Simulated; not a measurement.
# Converging the field response of a MgF2 (110) film, part 2 of 3

Which settings does the induced dipole of a MgF2 (110) film need, and which can be cut?

Plane-wave DFT, PBE, built-in PAW (the session's first sound run).

So far, equivalent conductor thickness p/(ε₀AE) (Å): step 2 (run, setting first choice) 5.25; step 5 (run, box 27.1 Å (run 2)) 5.25; step 6 (single point, box 27.1 Å (run 2)) 5.64; step 7 (single point, box 27.1 Å (run 3)) 5.29; step 8 (single point, box 27.1 Å (run 4)) 5.25.

**9. Single point, box 27.1 Å (run 5)**

Contents of input.yaml:

```yaml
crystal:
  lattice:
    - [3.052, 0.0, 0.0]
    - [0.0, 6.54073773, 0.0]
    - [0.0, 0.0, 27.11778839]
  atoms:
    - { symbol: F, position: [0.0, 0.5, 0.331885472] }
    - { symbol: Mg, position: [0.0, 0.0, 0.3794013429] }
    - { symbol: Mg, position: [0.5, 0.5, 0.3794013429] }
    - { symbol: F, position: [0.5, 0.803, 0.3794013429] }
    - { symbol: F, position: [0.5, 0.197, 0.3794013429] }
    - { symbol: F, position: [0.0, 0.5, 0.4269172138] }
    - { symbol: F, position: [0.0, 0.0, 0.4524841291] }
    - { symbol: Mg, position: [0.0, 0.5, 0.5] }
    - { symbol: Mg, position: [0.5, 0.0, 0.5] }
    - { symbol: F, position: [0.5, 0.303, 0.5] }
    - { symbol: F, position: [0.5, 0.697, 0.5] }
    - { symbol: F, position: [0.0, 0.0, 0.5475158709] }
    - { symbol: F, position: [0.0, 0.5, 0.5730827862] }
    - { symbol: Mg, position: [0.0, 0.0, 0.6205986571] }
    - { symbol: Mg, position: [0.5, 0.5, 0.6205986571] }
    - { symbol: F, position: [0.5, 0.803, 0.6205986571] }
    - { symbol: F, position: [0.5, 0.197, 0.6205986571] }
    - { symbol: F, position: [0.0, 0.5, 0.668114528] }
kpoints:
  mp_grid: { grid: [16, 8, 1] }
hamiltonian:
  xc: pbe
scf:
  occupations: { method: fixed }
  convergence: { dr2_threshold: 1.0e-10 }
efield:
  axis: 3
  dipole_correction: true
  ramp_position: 0.97
  ramp_width: 0.06
  amplitude: 0.1
output:
  write_potential: true
  write_density: true
  volumetric_format: npy
```

Command:

```console
dft run input.yaml --threads 4 --pin off --max-ram 6144MiB --backend cpu --events-out ev --progress --plain --runs-dir out
```

Numbers of over 12 decimals in the logs are rounded to 6 here.

Log:

```text
[...]
Crystal: 18 atoms, lattice volume = 541.334 Å³
Basis set: ecut = 420 eV, 10485 PW (Γ)
Bands: 90, of which v1, the nominal top of the filled ones, is band 72 counted from 1 (71 counted from 0)
Symmetry: 4 space group operations
k-points: 45 of 128
[...]
k-point 0: bands = [... 68 lower, -4.1368, -3.9724, -3.7868, -3.6948, 1.1197, 1.5800, 3.0309, 3.7891, ... 14 higher]
  k-point 1: bands = [... 68 lower, -4.1454, -3.9693, -3.7867, -3.7034, 1.1811, 1.6381, 3.0831, 3.8353, ... 14 higher]
  k-point 2: bands = [... 68 lower, -4.1663, -3.9614, -3.7864, -3.7241, 1.3407, 1.7922, 3.2297, 3.9509, ... 14 higher]
  k-point 44: bands = [... 68 lower, -4.2758, -4.0559, -3.8325, -3.6061, 4.3379, 4.7918, 5.9155, 6.3798, ... 14 higher]
[key lines of the parts left out:]
SCF converged after 12 iterations
Free energy (F): -21271.249838 eV
Fermi energy:    -3.594923 eV
Dipole field:    D = 0.019351 V/Å  (p = 0.057892 e·Å, saw-weighted, corrected)
```

The job ended after 54 s (4 threads of Intel Xeon Platinum 8488C (Sapphire Rapids), shared host; peak memory 2.8 GiB; 3.5 min of CPU time).

The dipole corresponds to a conductor 5.248 Å thick, +0.00 % from the first choice, at 3.2 times its CPU time.

**10. Run, box 19.1 Å**

The cell differs from the one that the last finished run ended in (c 27.118 → 19.118 Å).

Contents of input.yaml:

```yaml
crystal:
  lattice:
    - [3.052, 0.0, 0.0]
    - [0.0, 6.54073773, 0.0]
    - [0.0, 0.0, 19.11778839]
  atoms:
    - { symbol: F, position: [0.0, 0.5, 0.2615365281] }
    - { symbol: Mg, position: [0.0, 0.0, 0.3289358164] }
    - { symbol: Mg, position: [0.5, 0.5, 0.3289358164] }
    - { symbol: F, position: [0.5, 0.803, 0.3289358164] }
    - { symbol: F, position: [0.5, 0.197, 0.3289358164] }
    - { symbol: F, position: [0.0, 0.5, 0.3963351047] }
    - { symbol: F, position: [0.0, 0.0, 0.4326007117] }
    - { symbol: Mg, position: [0.0, 0.5, 0.5] }
    - { symbol: Mg, position: [0.5, 0.0, 0.5] }
    - { symbol: F, position: [0.5, 0.303, 0.5] }
    - { symbol: F, position: [0.5, 0.697, 0.5] }
    - { symbol: F, position: [0.0, 0.0, 0.5673992883] }
    - { symbol: F, position: [0.0, 0.5, 0.6036648953] }
    - { symbol: Mg, position: [0.0, 0.0, 0.6710641836] }
    - { symbol: Mg, position: [0.5, 0.5, 0.6710641836] }
    - { symbol: F, position: [0.5, 0.803, 0.6710641836] }
    - { symbol: F, position: [0.5, 0.197, 0.6710641836] }
    - { symbol: F, position: [0.0, 0.5, 0.7384634719] }
kpoints:
  mp_grid: { grid: [8, 4, 1] }
hamiltonian:
  xc: pbe
scf:
  occupations: { method: fixed }
  convergence: { dr2_threshold: 1.0e-10 }
efield:
  axis: 3
  dipole_correction: true
  ramp_position: 0.97
  ramp_width: 0.06
  amplitude: 0.1
output:
  write_potential: true
  write_density: true
  volumetric_format: npy
```

Log:

```text
[...]
Crystal: 18 atoms, lattice volume = 381.636 Å³
Basis set: ecut = 420 eV, 7405 PW (Γ)
Bands: 90, of which v1, the nominal top of the filled ones, is band 72 counted from 1 (71 counted from 0)
Symmetry: 4 space group operations
k-points: 15 of 32
[...]
k-point 0: bands = [... 68 lower, -2.3017, -2.1372, -1.9516, -1.8598, 2.9547, 3.4162, 4.8616, 5.9895, ... 14 higher]
  k-point 1: bands = [... 68 lower, -2.3313, -2.1262, -1.9512, -1.8891, 3.1759, 3.6280, 5.0618, 6.0100, ... 14 higher]
  k-point 2: bands = [... 68 lower, -2.3614, -2.1139, -1.9509, -1.9192, 3.4439, 3.8989, 5.3578, 5.7166, ... 14 higher]
  k-point 14: bands = [... 68 lower, -2.4404, -2.2208, -1.9972, -1.7711, 6.1733, 6.6270, 7.7501, 8.2145, ... 14 higher]
[key lines of the parts left out:]
SCF converged after 12 iterations
Free energy (F): -21271.249077 eV
Fermi energy:    -1.759843 eV
Dipole field:    D = 0.027450 V/Å  (p = 0.057893 e·Å, saw-weighted, corrected)
```

The job ended after 13 s (4 threads; peak memory 1.2 GiB; 50 s of CPU time).

The dipole corresponds to a conductor 5.248 Å thick, +0.00 % from the first choice, at 0.76 times its CPU time.

**11. Run, box 23.1 Å**

The cell differs from the one that the last finished run ended in (c 19.118 → 23.118 Å).

input.yaml, the sections that differ from step 10:

```yaml
crystal:
  lattice:
    - [3.052, 0.0, 0.0]
    - [0.0, 6.54073773, 0.0]
    - [0.0, 0.0, 23.11778839]
  atoms:
    - { symbol: F, position: [0.0, 0.5, 0.302797131] }
    - { symbol: Mg, position: [0.0, 0.0, 0.3585345273] }
    - { symbol: Mg, position: [0.5, 0.5, 0.3585345273] }
    - { symbol: F, position: [0.5, 0.803, 0.3585345273] }
    - { symbol: F, position: [0.5, 0.197, 0.3585345273] }
    - { symbol: F, position: [0.0, 0.5, 0.4142719235] }
    - { symbol: F, position: [0.0, 0.0, 0.4442626037] }
    - { symbol: Mg, position: [0.0, 0.5, 0.5] }
    - { symbol: Mg, position: [0.5, 0.0, 0.5] }
    - { symbol: F, position: [0.5, 0.303, 0.5] }
    - { symbol: F, position: [0.5, 0.697, 0.5] }
    - { symbol: F, position: [0.0, 0.0, 0.5557373963] }
    - { symbol: F, position: [0.0, 0.5, 0.5857280765] }
    - { symbol: Mg, position: [0.0, 0.0, 0.6414654727] }
    - { symbol: Mg, position: [0.5, 0.5, 0.6414654727] }
    - { symbol: F, position: [0.5, 0.803, 0.6414654727] }
    - { symbol: F, position: [0.5, 0.197, 0.6414654727] }
    - { symbol: F, position: [0.0, 0.5, 0.697202869] }
# kpoints, hamiltonian, scf, efield, output: as in step 10
```

Log:

```text
[...]
Crystal: 18 atoms, lattice volume = 461.485 Å³
Basis set: ecut = 420 eV, 8935 PW (Γ)
Bands: 90, of which v1, the nominal top of the filled ones, is band 72 counted from 1 (71 counted from 0)
Symmetry: 4 space group operations
k-points: 15 of 32
[...]
k-point 0: bands = [... 68 lower, -3.3780, -3.2136, -3.0280, -2.9361, 1.8792, 2.3396, 3.7900, 4.6902, ... 14 higher]
  k-point 1: bands = [... 68 lower, -3.4076, -3.2027, -3.0277, -2.9654, 2.1003, 2.5518, 3.9887, 4.8092, ... 14 higher]
  k-point 2: bands = [... 68 lower, -3.4377, -3.1904, -3.0273, -2.9956, 2.3682, 2.8232, 4.2825, 4.6438, ... 14 higher]
  k-point 14: bands = [... 68 lower, -3.5169, -3.2971, -3.0737, -2.8474, 5.0974, 5.5514, 6.6754, 7.1394, ... 14 higher]
[key lines of the parts left out:]
SCF converged after 12 iterations
Free energy (F): -21271.250192 eV
Fermi energy:    -2.836217 eV
Dipole field:    D = 0.022701 V/Å  (p = 0.057895 e·Å, saw-weighted, corrected)
```

Wall time 18 s (4 threads); peak memory 1.4 GiB.

The dipole corresponds to a conductor 5.248 Å thick, +0.00 % from the first choice, at 1.0 times its CPU time.

**12. Single point, box 35.1 Å**

The cell differs from the one that the last finished run ended in (c 23.118 → 35.118 Å).

input.yaml, the sections that differ from step 11:

```yaml
crystal:
  lattice:
    - [3.052, 0.0, 0.0]
    - [0.0, 6.54073773, 0.0]
    - [0.0, 0.0, 35.11778839]
  atoms:
    - { symbol: F, position: [0.0, 0.5, 0.3701827648] }
    - { symbol: Mg, position: [0.0, 0.0, 0.4068742933] }
    - { symbol: Mg, position: [0.5, 0.5, 0.4068742933] }
    - { symbol: F, position: [0.5, 0.803, 0.4068742933] }
    - { symbol: F, position: [0.5, 0.197, 0.4068742933] }
    - { symbol: F, position: [0.0, 0.5, 0.4435658217] }
    - { symbol: F, position: [0.0, 0.0, 0.4633084715] }
    - { symbol: Mg, position: [0.0, 0.5, 0.5] }
    - { symbol: Mg, position: [0.5, 0.0, 0.5] }
    - { symbol: F, position: [0.5, 0.303, 0.5] }
    - { symbol: F, position: [0.5, 0.697, 0.5] }
    - { symbol: F, position: [0.0, 0.0, 0.5366915285] }
    - { symbol: F, position: [0.0, 0.5, 0.5564341783] }
    - { symbol: Mg, position: [0.0, 0.0, 0.5931257067] }
    - { symbol: Mg, position: [0.5, 0.5, 0.5931257067] }
    - { symbol: F, position: [0.5, 0.803, 0.5931257067] }
    - { symbol: F, position: [0.5, 0.197, 0.5931257067] }
    - { symbol: F, position: [0.0, 0.5, 0.6298172352] }
# kpoints, hamiltonian, scf, efield, output: as in step 11
```

Log:

```text
[...]
Crystal: 18 atoms, lattice volume = 701.033 Å³
Basis set: ecut = 420 eV, 13595 PW (Γ)
Bands: 90, of which v1, the nominal top of the filled ones, is band 72 counted from 1 (71 counted from 0)
Symmetry: 4 space group operations
k-points: 15 of 32
[...]
k-point 0: bands = [... 68 lower, -5.1356, -4.9712, -4.7856, -4.6936, 0.1214, 0.5818, 2.0324, 2.6800, ... 14 higher]
  k-point 1: bands = [... 68 lower, -5.1651, -4.9603, -4.7852, -4.7229, 0.3425, 0.7940, 2.2312, 2.8679, ... 14 higher]
  k-point 2: bands = [... 68 lower, -5.1953, -4.9480, -4.7849, -4.7531, 0.6104, 1.0654, 2.5246, 2.8861, ... 14 higher]
  k-point 14: bands = [... 68 lower, -5.2746, -5.0547, -4.8314, -4.6050, 3.3401, 3.7940, 4.9164, 5.3807, ... 14 higher]
[key lines of the parts left out:]
SCF converged after 12 iterations
Free energy (F): -21271.249508 eV
Fermi energy:    -4.593731 eV
Dipole field:    D = 0.014940 V/Å  (p = 0.057881 e·Å, saw-weighted, corrected)
```

Run time: 23 s. Hardware: 4 threads; peak memory 2 GiB; 90 s of CPU time.

The dipole corresponds to a conductor 5.247 Å thick, -0.02 % from the first choice, at 1.3 times its CPU time.

**13. Single point, box 27.1 Å (run 6)**

Contents of input.yaml:

```yaml
crystal:
  lattice:
    - [3.052, 0.0, 0.0]
    - [0.0, 6.54073773, 0.0]
    - [0.0, 0.0, 27.11778839]
  atoms:
    - { symbol: F, position: [0.0, 0.5, 0.331885472] }
    - { symbol: Mg, position: [0.0, 0.0, 0.3794013429] }
    - { symbol: Mg, position: [0.5, 0.5, 0.3794013429] }
    - { symbol: F, position: [0.5, 0.803, 0.3794013429] }
    - { symbol: F, position: [0.5, 0.197, 0.3794013429] }
    - { symbol: F, position: [0.0, 0.5, 0.4269172138] }
    - { symbol: F, position: [0.0, 0.0, 0.4524841291] }
    - { symbol: Mg, position: [0.0, 0.5, 0.5] }
    - { symbol: Mg, position: [0.5, 0.0, 0.5] }
    - { symbol: F, position: [0.5, 0.303, 0.5] }
    - { symbol: F, position: [0.5, 0.697, 0.5] }
    - { symbol: F, position: [0.0, 0.0, 0.5475158709] }
    - { symbol: F, position: [0.0, 0.5, 0.5730827862] }
    - { symbol: Mg, position: [0.0, 0.0, 0.6205986571] }
    - { symbol: Mg, position: [0.5, 0.5, 0.6205986571] }
    - { symbol: F, position: [0.5, 0.803, 0.6205986571] }
    - { symbol: F, position: [0.5, 0.197, 0.6205986571] }
    - { symbol: F, position: [0.0, 0.5, 0.668114528] }
kpoints:
  mp_grid: { grid: [8, 4, 1] }
hamiltonian:
  xc: pbe
scf:
  occupations: { method: fixed }
  convergence: { dr2_threshold: 1.0e-10 }
efield:
  axis: 3
  dipole_correction: true
  ramp_position: 0.97
  ramp_width: 0.06
  amplitude: 0.005
output:
  write_potential: true
  write_density: true
  volumetric_format: npy
```

Log:

```text
[...]
Crystal: 18 atoms, lattice volume = 541.334 Å³
Basis set: ecut = 420 eV, 10485 PW (Γ)
Bands: 90, of which v1, the nominal top of the filled ones, is band 72 counted from 1 (71 counted from 0)
Symmetry: 4 space group operations
k-points: 15 of 32
[...]
k-point 0: bands = [... 68 lower, -4.0233, -4.0008, -3.9268, -3.9046, 1.2545, 1.4536, 3.0418, 4.2793, ... 14 higher]
  k-point 1: bands = [... 68 lower, -4.0230, -4.0004, -3.9562, -3.9339, 1.5005, 1.6394, 3.2395, 4.3892, ... 14 higher]
  k-point 2: bands = [... 68 lower, -4.0227, -4.0001, -3.9866, -3.9640, 1.8076, 1.8687, 3.5747, 3.9027, ... 14 higher]
  k-point 14: bands = [... 68 lower, -4.0652, -4.0430, -3.8420, -3.8195, 4.5538, 4.5772, 6.1248, 6.1769, ... 14 higher]
[key lines of the parts left out:]
SCF converged after 12 iterations
Free energy (F): -21271.247001 eV
Fermi energy:    -3.808122 eV
Dipole field:    D = 0.000968 V/Å  (p = 0.002895 e·Å, saw-weighted, corrected)
```

Run time: 22 s. Hardware: 4 threads; peak memory 1.6 GiB.

The dipole corresponds to a conductor 5.248 Å thick, -0.00 % from the first choice, at 1.2 times its CPU time.

**14. Single point, box 27.1 Å (run 7)**

input.yaml, as its differences from that of step 13:

```diff
@@ -36,3 +36,3 @@
   ramp_width: 0.06
-  amplitude: 0.005
+  amplitude: 0.03
 output:
```

Log:

```text
[...]
Crystal: 18 atoms, lattice volume = 541.334 Å³
Basis set: ecut = 420 eV, 10485 PW (Γ)
Bands: 90, of which v1, the nominal top of the filled ones, is band 72 counted from 1 (71 counted from 0)
Symmetry: 4 space group operations
k-points: 15 of 32
[...]
k-point 0: bands = [... 68 lower, -4.0798, -3.9820, -3.9444, -3.8494, 1.2367, 1.4707, 3.0409, 4.1641, ... 14 higher]
  k-point 1: bands = [... 68 lower, -4.0794, -4.0114, -3.9440, -3.8787, 1.4754, 1.6639, 3.2387, 4.3026, ... 14 higher]
  k-point 2: bands = [... 68 lower, -4.0791, -4.0417, -3.9438, -3.9090, 1.7645, 1.9114, 3.5702, 3.9012, ... 14 higher]
  k-point 14: bands = [... 68 lower, -4.1206, -3.9876, -3.8982, -3.7633, 4.4973, 4.6336, 6.0774, 6.2237, ... 14 higher]
[key lines of the parts left out:]
SCF converged after 12 iterations
Free energy (F): -21271.247254 eV
Fermi energy:    -3.751974 eV
Dipole field:    D = 0.005805 V/Å  (p = 0.017367 e·Å, saw-weighted, corrected)
```

It took 19 s on 4 threads; peak memory 1.6 GiB.

The dipole corresponds to a conductor 5.248 Å thick, -0.00 % from the first choice, at 1.1 times its CPU time.

**15. Single point, box 27.1 Å (run 8)**

input.yaml, as its differences from that of step 14:

```diff
@@ -36,3 +36,3 @@
   ramp_width: 0.06
-  amplitude: 0.03
+  amplitude: 0.3
 output:
```

Log:

```text
[...]
Crystal: 18 atoms, lattice volume = 541.334 Å³
Basis set: ecut = 420 eV, 10485 PW (Γ)
Bands: 90, of which v1, the nominal top of the filled ones, is band 72 counted from 1 (71 counted from 0)
Symmetry: 4 space group operations
k-points: 15 of 32
[...]
k-point 0: bands = [... 68 lower, -4.5791, -3.5363, -3.3380, -3.2541, 0.6878, 1.9367, 2.4336, 3.0130, ... 14 higher]
  k-point 1: bands = [... 68 lower, -4.6089, -3.5248, -3.3376, -3.2831, 0.8913, 2.1791, 2.6483, 3.1914, ... 14 higher]
  k-point 2: bands = [... 68 lower, -4.6392, -3.5118, -3.3373, -3.3133, 1.1409, 2.4954, 3.0666, 3.2856, ... 14 higher]
  k-point 14: bands = [... 68 lower, -4.5074, -4.2813, -3.3898, -3.1586, 3.8781, 5.2399, 5.4287, 6.8123, ... 14 higher]
[key lines of the parts left out:]
SCF converged after 12 iterations
Free energy (F): -21271.273049 eV
Fermi energy:    -3.147704 eV
Dipole field:    D = 0.058072 V/Å  (p = 0.173727 e·Å, saw-weighted, corrected)
```

Elapsed: 18 s, on 4 threads; peak memory 1.6 GiB; 70 s of CPU time.

The dipole corresponds to a conductor 5.249 Å thick, +0.03 % from the first choice, at 1.0 times its CPU time.

**16. Run, box 27.1 Å (run 3)**

input.yaml, as its differences from that of step 15:

```diff
@@ -30,3 +30,3 @@
   occupations: { method: fixed }
-  convergence: { dr2_threshold: 1.0e-10 }
+  convergence: { dr2_threshold: 0.0001 }
 efield:
@@ -36,3 +36,3 @@
   ramp_width: 0.06
-  amplitude: 0.3
+  amplitude: 0.1
 output:
```

Log:

```text
[...]
Crystal: 18 atoms, lattice volume = 541.334 Å³
Basis set: ecut = 420 eV, 10485 PW (Γ)
Bands: 90, of which v1, the nominal top of the filled ones, is band 72 counted from 1 (71 counted from 0)
Symmetry: 4 space group operations
k-points: 15 of 32
[...]
k-point 0: bands = [... 68 lower, -4.1367, -3.9732, -3.7875, -3.6957, 1.1194, 1.5791, 3.0297, 3.7893, ... 14 higher]
  k-point 1: bands = [... 68 lower, -4.1662, -3.9622, -3.7872, -3.7250, 1.3406, 1.7913, 3.2284, 3.9514, ... 14 higher]
  k-point 2: bands = [... 68 lower, -4.1965, -3.9499, -3.7869, -3.7552, 1.6086, 2.0628, 3.5219, 3.8835, ... 14 higher]
  k-point 14: bands = [... 68 lower, -4.2756, -4.0558, -3.8333, -3.6071, 4.3377, 4.7907, 5.9158, 6.3792, ... 14 higher]
[key lines of the parts left out:]
SCF converged after 7 iterations
Free energy (F): -21271.249886 eV
Fermi energy:    -3.595834 eV
Dipole field:    D = 0.019310 V/Å  (p = 0.057767 e·Å, saw-weighted, corrected)
```

Run time: 15 s. Hardware: 4 threads; peak memory 1.6 GiB; 61 s of CPU time.

The dipole corresponds to a conductor 5.236 Å thick, -0.22 % from the first choice, at 0.91 times its CPU time.

**17. Single point, box 27.1 Å (run 9)**

input.yaml, as its differences from that of step 16:

```diff
@@ -30,3 +30,3 @@
   occupations: { method: fixed }
-  convergence: { dr2_threshold: 0.0001 }
+  convergence: { dr2_threshold: 1.0e-06 }
 efield:
```

Log:

```text
[...]
Crystal: 18 atoms, lattice volume = 541.334 Å³
Basis set: ecut = 420 eV, 10485 PW (Γ)
Bands: 90, of which v1, the nominal top of the filled ones, is band 72 counted from 1 (71 counted from 0)
Symmetry: 4 space group operations
k-points: 15 of 32
[...]
k-point 0: bands = [... 68 lower, -4.1369, -3.9726, -3.7869, -3.6950, 1.1197, 1.5800, 3.0309, 3.7891, ... 14 higher]
  k-point 1: bands = [... 68 lower, -4.1665, -3.9616, -3.7866, -3.7243, 1.3407, 1.7922, 3.2297, 3.9509, ... 14 higher]
  k-point 2: bands = [... 68 lower, -4.1967, -3.9493, -3.7863, -3.7545, 1.6085, 2.0636, 3.5233, 3.8847, ... 14 higher]
  k-point 14: bands = [... 68 lower, -4.2759, -4.0560, -3.8327, -3.6063, 4.3379, 4.7918, 5.9155, 6.3798, ... 14 higher]
[key lines of the parts left out:]
SCF converged after 9 iterations
Free energy (F): -21271.249888 eV
Fermi energy:    -3.595114 eV
Dipole field:    D = 0.019352 V/Å  (p = 0.057892 e·Å, saw-weighted, corrected)
```

The job ended after 16 s (4 threads; peak memory 1.6 GiB).

The dipole corresponds to a conductor 5.248 Å thick, +0.00 % from the first choice, at 0.93 times its CPU time.

**18. Run, box 27.1 Å (run 4)**

input.yaml, as its differences from that of step 17:

```diff
@@ -30,3 +30,3 @@
   occupations: { method: fixed }
-  convergence: { dr2_threshold: 1.0e-06 }
+  convergence: { dr2_threshold: 1.0e-08 }
 efield:
```

Log:

```text
[...]
Crystal: 18 atoms, lattice volume = 541.334 Å³
Basis set: ecut = 420 eV, 10485 PW (Γ)
Bands: 90, of which v1, the nominal top of the filled ones, is band 72 counted from 1 (71 counted from 0)
Symmetry: 4 space group operations
k-points: 15 of 32
[...]
k-point 0: bands = [... 68 lower, -4.1368, -3.9723, -3.7867, -3.6948, 1.1197, 1.5800, 3.0309, 3.7891, ... 14 higher]
  k-point 1: bands = [... 68 lower, -4.1663, -3.9614, -3.7864, -3.7241, 1.3407, 1.7922, 3.2297, 3.9509, ... 14 higher]
  k-point 2: bands = [... 68 lower, -4.1966, -3.9491, -3.7861, -3.7543, 1.6085, 2.0636, 3.5234, 3.8847, ... 14 higher]
  k-point 14: bands = [... 68 lower, -4.2758, -4.0559, -3.8325, -3.6061, 4.3379, 4.7918, 5.9155, 6.3798, ... 14 higher]
[key lines of the parts left out:]
SCF converged after 10 iterations
Free energy (F): -21271.249888 eV
Fermi energy:    -3.594888 eV
Dipole field:    D = 0.019353 V/Å  (p = 0.057896 e·Å, saw-weighted, corrected)
```

It took 16 s on 4 threads; peak memory 1.6 GiB; 61 s of CPU time.

The dipole corresponds to a conductor 5.248 Å thick, +0.01 % from the first choice, at 0.92 times its CPU time.

[end of part 2 of 3]

[Logs are printed without paths, hosts, clocks, repeated set-up lines and the standing remarks that a program may print on its own settings, such as how far it seeks lower states.]

[Hosts, paths, dates, database ids (printed as entryN), source tags and the programs' standing remarks are cut or masked in the printed files.]

[Maps of the electrostatic potential energy from the program leave out the sawtooth potential of an applied field or a dipole correction, so their vacuum need not be flat; planar profiles and work functions include it.]
